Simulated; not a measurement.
## Decaying states in the gap of ScCuSO: band edges

LDA DFT, plane waves, PAW files.

The structure was built from a prototype and need not be the compound's stable phase.

It takes space group R3m (No. 160, trigonal). Conventional cell: a = 3.391 Å, b = 3.391 Å, c = 18.728 Å, α = 90.00°, β = 90.00°, γ = 120.00°. Nearest to Sc lie 3 O at 2.12 Å and 3 S at 2.51 Å. Nearest to Cu lie 1 O at 1.80 Å and 1 S at 2.07 Å. Nearest to O lie 1 Cu at 1.80 Å and 3 Sc at 2.12 Å. Nearest to S lie 1 Cu at 2.07 Å and 3 Sc at 2.51 Å. It derives from ScCuO2. S for part of the O in the ScCuO2 structure of space group R-3m. Farther neighbours and most contacts between anions are not listed.

Numbers from this step:

```
Fermi energy        : 9.302 eV
gap on the k-mesh   : 0.8698 eV
gap on path         : 0.8668 eV, by band count; negative where bands overlap
direct gap on path  : 1.911 eV
edge places on path : 0, 1.471 1/A along the path
```

Electronic bands along the path, in eV, zero at the Fermi level (highest filled level under fixed occupations); v1 is the highest filled band, c1 the lowest empty one:

```tsv
point	v4	v3	v2	v1	c1	c2	c3	c4
VBM	-2.43	-2.43	0.00	0.00	2.17	2.17	2.22	3.74
halfway	-2.20	-2.17	-1.79	-0.98	1.61	2.53	3.06	3.12
CBM	-2.13	-1.93	-1.61	-1.04	0.87	2.34	3.18	3.53
```

**Question.** Which input gives these results?

The system, level and task follow from the heading and the kind of results. Meshes, cutoffs and thresholds can't be read from the results; these are the ones that the run used.

Contents of input.yaml:

```yaml
crystal:
  lattice:
    - [1.6954416559, 0.9788636964, 6.2426990428]
    - [-1.6954416559, 0.9788636964, 6.2426990428]
    - [0.0, -1.9577273929, 6.2426990428]
  atoms:
    - { symbol: Sc, position: [0.5169417136, 0.5169417136, 0.5169417136] }
    - { symbol: Cu, position: [-0.0104719958, -0.0104719958, -0.0104719958] }
    - { symbol: O, position: [0.8934468509, 0.8934468509, 0.8934468509] }
    - { symbol: S, position: [0.1000834312, 0.1000834312, 0.1000834312] }
kpoints:
  mp_grid: { grid: [8, 8, 8] }
  band_path: { path: [VBM, CBM], npoints: 30 }
scf:
  occupations: { method: fixed }
hamiltonian:
  xc: lda
output:
  eigenvalues: true
  write_potential: true
  write_density: true
  volumetric_format: npy
```

The run is started by

```sh
dft run input.yaml --threads 2 --pin off --max-ram 4096MiB --backend cpu --events-out ev --progress --plain --runs-dir out
```

Measured cost: 15 s on 2 threads of Arm Neoverse V1, shared host (SCF and bands, LDA, ScCuSO, 4 atoms, k-mesh 8×8×8, cutoff 420 eV).

[Logs are printed without paths, hosts, clocks, repeated set-up lines and the standing remarks that a program may print on its own settings, such as how far it seeks lower states.]

[Hosts, paths, dates, database ids (printed as entryN), source tags and the programs' standing remarks are cut or masked in the printed files.]
